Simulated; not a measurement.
# CaO (001) on Ta(100): work function and capacitance, part 2 of 6

How does CaO (001) on Ta(100) act as a gate dielectric or work-function layer?

Plane-wave DFT, PBEsol, built-in PAW.

So far, work function, upper face (eV): step 2 (the bare metal) 3.75.

## 3. Film on the metal, relaxed, 7 atoms, units 1

System of this step: 1 unit of CaO (001) on Ta(100). The cell holds 7 atoms: 5 Ta, 1 Ca and 1 O. Cell: a = 3.401 Å, b = 3.401 Å, c = 26.956 Å, α = 90.0°, β = 90.0°, γ = 90.0°. Regions: metal, 5 atoms (5 Ta); film, 2 atoms (1 Ca and 1 O). Vacuum lies along c.

The structure is relaxed first, because levels and dipoles at a surface follow the positions of the outer atoms.

input.yaml

```yaml
crystal:
  lattice:
    - [3.40118362, 0.0, 0.0]
    - [0.0, 3.40118362, 0.0]
    - [0.0, 0.0, 26.9556327406]
  atoms:
    - { symbol: Ta, position: [0.0, 0.0, 0.3338819788] }
    - { symbol: Ta, position: [0.5, 0.5, 0.3939587799] }
    - { symbol: Ta, position: [0.0, 0.0, 0.4540355809] }
    - { symbol: Ta, position: [0.5, 0.5, 0.514112382] }
    - { symbol: Ta, position: [0.0, 0.0, 0.574189183] }
    - { symbol: Ca, position: [0.5, 0.5, 0.6661180212] }
    - { symbol: O, position: [0.0, 0.0, 0.6661180212] }
kpoints:
  mp_grid: { grid: [10, 10, 1] }
hamiltonian:
  xc: pbesol
scf:
  occupations: { method: fermi_dirac, width: 0.1 }
  convergence: { dr2_threshold: 1.0e-09 }
efield:
  axis: 3
  dipole_correction: true
  ramp_position: 0.97
  ramp_width: 0.06
relax:
  f_tol: 0.005
  max_steps: 90
  constraints: [{ sites: [0, 1] }]
output:
  write_potential: true
  write_density: true
  volumetric_format: npy
```

Launch:

```
> dft run input.yaml --threads 4 --pin off --max-ram 8192MiB --backend cpu --events-out ev --progress --plain --runs-dir out
```

Numbers of over 12 decimals in the logs are rounded to 6 here.

Output:

```text
[...]
Crystal: 7 atoms, lattice volume = 311.824 Å³
Basis set: ecut = 420 eV, 6103 PW (Γ), exchange–correlation on 48×48×384 points (8 copies of the dense FFT grid, shifted against one another)
Bands: 49, of which v1, the nominal top of the filled ones, is band 41 counted from 1 (40 counted from 0)
Symmetry: 8 space group operations
[...]
k-points: 21 of 100
[...]
SCF iter   1: F=—  HF=-51386.370062 eV  |F-HF|=—  |Δ(HF+E_count)|=         —  Δρ=8.38e-3  dr2=2.89e0  ethr=1.77e-3  p=0.128 e·Å  D=7.46e-2 V/Å  ΔV_dip=-2.01 eV  dr2_dipole=4.82e-1  V_vac-E_F(+/−)=2.09/4.10 eV  ⟨swp⟩=10.2  Hψ=4883  notcnv=0
[...]
SCF iter  12: F=-51386.255297 eV  HF=-51386.255297 eV  |F-HF|=4.87e-10  |Δ(HF+E_count)|=  5.17e-10  Δρ=2.06e-7  dr2=2.52e-10  ethr=1.23e-12  p=0.138 e·Å  D=8.00e-2 V/Å  ΔV_dip=-2.16 eV  dr2_dipole=5.74e-12  V_vac-E_F(+/−)=1.77/3.92 eV  ⟨swp⟩=9.7  Hψ=6743  notcnv=0
SCF 1 converged in 12 iterations: F = -51386.255297 eV  dr2 = 2.52e-10
[...]
relax step   1: F+E_penalty+E_count = -51386.25529662 eV  Δ(F+E_penalty+E_count) = +0.000e0 eV  max|allowed force component| = 1.606e0 eV/Å  Δτ_max = 0.0000 Å  (12 SCF iters, accepted)
[...]
SCF iter   1: F=—  HF=-51386.919124 eV  |F-HF|=—  |Δ(HF+E_count)|=         —  Δρ=1.46e-2  dr2=7.12e0  ethr=3.10e-3  p=0.138 e·Å  D=8.00e-2 V/Å  ΔV_dip=-2.16 eV  dr2_dipole=8.03e-1  V_vac-E_F(+/−)=1.84/4.00 eV  ⟨swp⟩=8.0  Hψ=3333  notcnv=0
[...]
SCF iter  13: F=-51386.560623 eV  HF=-51386.560623 eV  |F-HF|=9.46e-11  |Δ(HF+E_count)|=   9.28e-9  Δρ=2.47e-7  dr2=6.38e-10  ethr=1.23e-12  p=0.114 e·Å  D=6.62e-2 V/Å  ΔV_dip=-1.78 eV  dr2_dipole=8.87e-11  V_vac-E_F(+/−)=2.16/3.94 eV  ⟨swp⟩=10.3  Hψ=6751  notcnv=0
SCF 2 converged in 13 iterations: F = -51386.560623 eV  dr2 = 6.38e-10
[...]
relax step   2: F+E_penalty+E_count = -51386.56062280 eV  Δ(F+E_penalty+E_count) = -3.053e-1 eV  max|allowed force component| = 1.025e0 eV/Å  Δτ_max = 0.1950 Å  (13 SCF iters, accepted)
iter 1 solved again at ethr=1.32e-3 eV; its pass at ethr=3.10e-3 eV (dr2=1.07e0 eV) is discarded
[...]
SCF iter  15: F=-51386.816022 eV  HF=-51386.816022 eV  |F-HF|=3.57e-10  |Δ(HF+E_count)|=   1.67e-9  Δρ=1.05e-7  dr2=3.99e-10  ethr=1.23e-12  p=0.093 e·Å  D=5.39e-2 V/Å  ΔV_dip=-1.45 eV  dr2_dipole=2.86e-10  V_vac-E_F(+/−)=2.49/3.94 eV  ⟨swp⟩=10.0  Hψ=6404  notcnv=0
SCF 3 converged in 15 iterations: F = -51386.816022 eV  dr2 = 3.99e-10
relax step   3: F+E_penalty+E_count = -51386.81602174 eV  Δ(F+E_penalty+E_count) = -2.554e-1 eV  max|allowed force component| = 6.905e-1 eV/Å  Δτ_max = 0.1946 Å  (15 SCF iters, accepted)
[...]
relax step   4: F+E_penalty+E_count = -51386.91267386 eV  Δ(F+E_penalty+E_count) = -9.665e-2 eV  max|allowed force component| = 3.477e-1 eV/Å  Δτ_max = 0.1949 Å  (12 SCF iters, accepted)
[...]
relax step   5: F+E_penalty+E_count = -51386.96198352 eV  Δ(F+E_penalty+E_count) = -4.931e-2 eV  max|allowed force component| = 1.552e-1 eV/Å  Δτ_max = 0.1951 Å  (12 SCF iters, accepted)
[...]
relax step   6: F+E_penalty+E_count = -51386.96354957 eV  Δ(F+E_penalty+E_count) = -1.566e-3 eV  max|allowed force component| = 1.346e-2 eV/Å  Δτ_max = 0.0176 Å  (10 SCF iters, accepted)
[...]
relax step   7: F+E_penalty+E_count = -51386.96357433 eV  Δ(F+E_penalty+E_count) = -2.476e-5 eV  max|allowed force component| = 6.036e-3 eV/Å  Δτ_max = 0.0032 Å  (9 SCF iters, accepted)
SCF iter   1: F=—  HF=-51386.963287 eV  |F-HF|=—  |Δ(HF+E_count)|=         —  Δρ=1.40e-5  dr2=4.69e-6  ethr=5.64e-8  p=0.078 e·Å  D=4.53e-2 V/Å  ΔV_dip=-1.22 eV  dr2_dipole=2.32e-6  V_vac-E_F(+/−)=2.71/3.93 eV  ⟨swp⟩=2.0  Hψ=1731  notcnv=0
[...]
SCF iter   6: F=-51386.963576 eV  HF=-51386.963576 eV  |F-HF|=0.00e0  |Δ(HF+E_count)|=  2.55e-10  Δρ=9.03e-8  dr2=9.84e-11  ethr=1.23e-12  p=0.078 e·Å  D=4.53e-2 V/Å  ΔV_dip=-1.22 eV  dr2_dipole=3.66e-11  V_vac-E_F(+/−)=2.71/3.93 eV  ⟨swp⟩=9.0  Hψ=6195  notcnv=0
SCF 8 converged in 6 iterations: F = -51386.963576 eV  dr2 = 9.84e-11
relax step   8: F+E_penalty+E_count = -51386.96357550 eV  Δ(F+E_penalty+E_count) = -1.176e-6 eV  max|allowed force component| = 8.751e-5 eV/Å  Δτ_max = 0.0004 Å  (6 SCF iters, accepted)
NSCF: frozen V_eff on 21 k-points
[...]
SCF converged after 6 iterations
Free energy (F): -51386.963576 eV
[...]
Internal energy: -51386.764664 eV  (E = F + TS)
E sigma→0 (E₀):  -51386.864120 eV
Entropy (-TS):   -0.198912 eV (-28.416 meV/atom)
Fermi energy:    4.499449 eV
Dipole field:    D = 0.045297 V/Å  (p = 0.078058 e·Å, saw-weighted, corrected)
Work function:   Φ+ = 2.7078 eV   Φ− = 3.9289 eV
[...]
--- Forces (eV/Å), atoms counted from 1 ---
  atom   1  Ta     0.00000000     0.00000000     2.03403593
  atom   2  Ta     0.00000000     0.00000000    -2.03397846
  atom   3  Ta    -0.00000000     0.00000000     0.00002286
  atom   4  Ta    -0.00000000     0.00000000     0.00007845
  atom   5  Ta    -0.00000000     0.00000000    -0.00008751
  atom   6  Ca     0.00000000     0.00000000    -0.00008004
  atom   7  O      0.00000000     0.00000000     0.00000277
  max |Σ_I F_I| component: 6.00e-6 eV/Å
--- Band table (eV; the first three rows and the last of 21) ---
  k-point 0: bands = [... 37 lower, 4.5185, 4.6523, 5.0525, 5.0525, 5.1901, 5.1901, 5.3141, 5.4007, ... 4 higher]
  k-point 1: bands = [... 37 lower, 4.3798, 4.4154, 4.4835, 4.8958, 5.0199, 5.1934, 5.5200, 5.6182, ... 4 higher]
  k-point 2: bands = [... 37 lower, 4.0072, 4.1652, 4.5446, 4.5482, 4.8204, 5.1839, 5.4753, 5.7114, ... 4 higher]
  k-point 20: bands = [... 37 lower, 3.7374, 3.7374, 4.2849, 4.2849, 5.4459, 5.4459, 6.4698, 6.4698, ... 4 higher]
--- Relaxed structure (8 steps of the walk, 8 accepted, 0 SCFs on fresh bases) ---
  F+E_penalty+E_count = -51386.96357550 eV   max|allowed force component| = 8.751e-5 eV/Å
  atoms:
    - { symbol: Ta, position: [0.0, 0.0, 0.3338819788] }
    - { symbol: Ta, position: [0.500000, 0.500000, 0.3939587799] }
    - { symbol: Ta, position: [0, 0.0, 0.451131] }
    - { symbol: Ta, position: [0.500000, 0.500000, 0.513091] }
    - { symbol: Ta, position: [0, 0.0, 0.563661] }
    - { symbol: Ca, position: [0.500000, 0.500000, 0.647476] }
    - { symbol: O, position: [0, 0.0, 0.640363] }
```

Wall time 70 s (4 threads of Arm Neoverse V1, shared host); peak memory 0.73 GiB.

This run has no spin polarisation although its electron count is odd.

Step by step:

```tsv
step	energy less that of the first step (eV)	largest force component (eV/Å)
1	0.0000	1.6065
2	-0.3053	1.0246
3	-0.5607	0.6905
4	-0.6574	0.3477
5	-0.7067	0.1552
6	-0.7083	0.0135
7	-0.7083	0.0060
8	-0.7083	0.0001
```

The run keeps the 8 symmetry operations that it works with, so distortions that break them were not tested.

The atoms that moved most (Å):

```tsv
atom	dx	dy	dz	length
O7	0.000	0.000	-0.694	0.694
Ca6	0.000	0.000	-0.503	0.503
Ta5	0.000	0.000	-0.284	0.284
Ta3	0.000	0.000	-0.078	0.078
Ta4	0.000	0.000	-0.028	0.028
```

Numbers from this step:

- energy at zero smearing: -51386.8641 eV
- work function, upper face: 2.708 eV
- work function, lower face: 3.929 eV
- dipole along the normal: 0.07806 e·Å
- step between the vacuum levels: -1.221 eV

Running mean over 1.619 and then 2.405 Å of the planar mean; the ramp of the sawtooth is left out. The electron's electrostatic potential energy less the Fermi level by z:

z (Å), electron's electrostatic potential energy less the Fermi level (eV) and a bar from the least value:
```
        4        3.9 ##############################
        5        3.9 ##############################
        6        3.7 #############################
        7        2.0 ##########################
        8       -2.7 ################
        9       -7.5 ######
       10       -9.7 ##
       11       -9.9 #
       12       -9.8 #
       13       -9.7 ##
       14      -10.4 
       15       -9.6 ##
       16       -8.0 #####
       17       -7.7 ######
       18       -5.8 ##########
       19       -1.1 ###################
       20        1.7 #########################
       21        2.4 ###########################
       22        2.6 ###########################
       23        2.7 ###########################
```

The relaxation took 8 steps and lowered the energy by 0.71 eV; the largest force on the free atoms ends at 8.8e-5 eV/Å.

The work function is now 2.71 eV, -1.04 eV from the bare metal.

## 4. Atoms held, 7 atoms, units 1, field 0.1 V/Å

A sawtooth potential applies the field, turning back in the middle of the vacuum. With the dipole correction the typed value is the field outside the slab. The induced dipole is small, so the SCF threshold is tight.

input.yaml

```yaml
crystal:
  lattice:
    - [3.40118362, 0.0, 0.0]
    - [0.0, 3.40118362, 0.0]
    - [0.0, 0.0, 26.9556327406]
  atoms:
    - { symbol: Ta, position: [0.0, 0.0, 0.3338819788] }
    - { symbol: Ta, position: [0.5, 0.5, 0.3939587799] }
    - { symbol: Ta, position: [0.0, 0.0, 0.451130626] }
    - { symbol: Ta, position: [0.5, 0.5, 0.5130906167] }
    - { symbol: Ta, position: [0.0, 0.0, 0.5636610976] }
    - { symbol: Ca, position: [0.5, 0.5, 0.647475584] }
    - { symbol: O, position: [0.0, 0.0, 0.6403631399] }
kpoints:
  mp_grid: { grid: [10, 10, 1] }
hamiltonian:
  xc: pbesol
scf:
  occupations: { method: fermi_dirac, width: 0.1 }
  convergence: { dr2_threshold: 1.0e-10 }
efield:
  axis: 3
  dipole_correction: true
  ramp_position: 0.97
  ramp_width: 0.06
  amplitude: 0.1
output:
  write_potential: true
  write_density: true
  volumetric_format: npy
```

Output:

```text
[...]
Crystal: 7 atoms, lattice volume = 311.824 Å³
Basis set: ecut = 420 eV, 6103 PW (Γ)
Bands: 49, of which v1, the nominal top of the filled ones, is band 41 counted from 1 (40 counted from 0)
Symmetry: 8 space group operations
[...]
k-points: 21 of 100
[...]
SCF iter   1: F=—  HF=-51393.432501 eV  |F-HF|=—  |Δ(HF+E_count)|=         —  Δρ=5.43e-2  dr2=7.01e1  ethr=3.10e-3  p=0.075 e·Å  D=4.38e-2 V/Å  ΔV_dip=-1.18 eV  dr2_dipole=8.10e0  V_vac-E_F(+/−)=8.25/6.96 eV  ⟨swp⟩=13.0  Hψ=5624  notcnv=0
[...]
SCF iter  24: F=-51386.976104 eV  HF=-51386.976104 eV  |F-HF|=4.37e-11  |Δ(HF+E_count)|=  3.64e-11  Δρ=4.45e-8  dr2=1.39e-11  ethr=1.00e-12  p=0.170 e·Å  D=9.84e-2 V/Å  ΔV_dip=-2.65 eV  dr2_dipole=3.90e-12  V_vac-E_F(+/−)=3.16/3.34 eV  ⟨swp⟩=15.1  Hψ=4654  notcnv=0
SCF 1 converged in 24 iterations: F = -51386.976104 eV  dr2 = 1.39e-11
[...]
SCF converged after 24 iterations
Free energy (F): -51386.976104 eV
[...]
Internal energy: -51386.777352 eV  (E = F + TS)
E sigma→0 (E₀):  -51386.876728 eV
Entropy (-TS):   -0.198752 eV (-28.393 meV/atom)
Fermi energy:    4.518238 eV
Dipole field:    D = 0.098364 V/Å  (p = 0.169506 e·Å, saw-weighted, corrected)
Work function:   not extracted (applied field tilts the vacuum); planar V_es + V_field profile in the machine report
[...]
--- Band table (eV; the first three rows and the last of 21) ---
  k-point 0: bands = [... 37 lower, 4.5138, 4.6709, 5.0720, 5.0720, 5.2086, 5.2086, 5.3266, 5.4195, ... 4 higher]
  k-point 1: bands = [... 37 lower, 4.3983, 4.4260, 4.5024, 4.9116, 5.0389, 5.2091, 5.5389, 5.6329, ... 4 higher]
  k-point 2: bands = [... 37 lower, 4.0259, 4.1789, 4.5634, 4.5719, 4.8513, 5.2028, 5.4843, 5.7282, ... 4 higher]
  k-point 20: bands = [... 37 lower, 3.7560, 3.7560, 4.3023, 4.3023, 5.4595, 5.4595, 6.4875, 6.4875, ... 4 higher]
```

Wall time 26 s (4 threads); peak memory 0.77 GiB.

In the SCF lines HF is the Harris–Foulkes energy and dr2 the Hartree energy of the density residual, in eV; the loop may stop once dr2 is under the threshold and the program's other checks hold. Hψ counts applications of the Hamiltonian.

This step gave:

| Property | Result |
| --- | --- |
| energy at zero smearing | -51386.8767 eV |
| dipole along the normal | 0.1695 e·Å |

The dipole is 0.170 e·Å.

## 5. Atoms held, 7 atoms, units 1, field -0.1 V/Å

input.yaml: that of step 4 with these lines changed.

```diff
@@ -25,3 +25,3 @@
   ramp_width: 0.06
-  amplitude: 0.1
+  amplitude: -0.1
 output:
```

Output:

```text
[...]
Crystal: 7 atoms, lattice volume = 311.824 Å³
Basis set: ecut = 420 eV, 6103 PW (Γ)
Bands: 49, of which v1, the nominal top of the filled ones, is band 41 counted from 1 (40 counted from 0)
Symmetry: 8 space group operations
[...]
k-points: 21 of 100
[...]
SCF iter   1: F=—  HF=-51393.446012 eV  |F-HF|=—  |Δ(HF+E_count)|=         —  Δρ=5.43e-2  dr2=7.01e1  ethr=3.10e-3  p=-0.075 e·Å  D=-4.37e-2 V/Å  ΔV_dip=1.18 eV  dr2_dipole=7.79e0  V_vac-E_F(+/−)=6.94/8.24 eV  ⟨swp⟩=13.0  Hψ=5637  notcnv=0
[...]
SCF iter  22: F=-51386.960502 eV  HF=-51386.960502 eV  |F-HF|=1.46e-11  |Δ(HF+E_count)|=  3.71e-10  Δρ=5.52e-8  dr2=3.38e-11  ethr=1.00e-12  p=-0.014 e·Å  D=-7.99e-3 V/Å  ΔV_dip=0.22 eV  dr2_dipole=9.28e-13  V_vac-E_F(+/−)=2.20/4.47 eV  ⟨swp⟩=17.5  Hψ=5143  notcnv=0
SCF 1 converged in 22 iterations: F = -51386.960502 eV  dr2 = 3.38e-11
[...]
SCF converged after 22 iterations
Free energy (F): -51386.960502 eV
[...]
Internal energy: -51386.761476 eV  (E = F + TS)
E sigma→0 (E₀):  -51386.860989 eV
Entropy (-TS):   -0.199026 eV (-28.432 meV/atom)
Fermi energy:    4.477126 eV
Dipole field:    D = -0.007989 V/Å  (p = -0.013766 e·Å, saw-weighted, corrected)
Work function:   not extracted (applied field tilts the vacuum); planar V_es + V_field profile in the machine report
[...]
--- Band table (eV; the first three rows and the last of 21) ---
  k-point 0: bands = [... 37 lower, 4.5196, 4.6301, 5.0296, 5.0296, 5.1680, 5.1680, 5.2972, 5.3784, ... 4 higher]
  k-point 1: bands = [... 37 lower, 4.3577, 4.4039, 4.4611, 4.8764, 4.9975, 5.1743, 5.4975, 5.5995, ... 4 higher]
  k-point 2: bands = [... 37 lower, 3.9849, 4.1479, 4.5204, 4.5223, 4.7870, 5.1613, 5.4624, 5.6909, ... 4 higher]
  k-point 20: bands = [... 37 lower, 3.7152, 3.7152, 4.2638, 4.2638, 5.4282, 5.4282, 6.4488, 6.4488, ... 4 higher]
```

Wall time 25 s (4 threads); peak memory 0.76 GiB.

Numbers from this step:

```
energy at zero smearing : -51386.8610 eV
dipole along the normal : -0.01377 e·Å
```

The dipole is -0.0138 e·Å.

(Part 2 of 6 ends here.)

[Logs are printed without paths, hosts, clocks, repeated set-up lines and the standing remarks that a program may print on its own settings, such as how far it seeks lower states.]

[Hosts, paths, dates, database ids (printed as entryN), source tags and the programs' standing remarks are cut or masked in the printed files.]

[Maps of the electrostatic potential energy from the program leave out the sawtooth potential of an applied field or a dipole correction, so their vacuum need not be flat; planar profiles and work functions include it.]
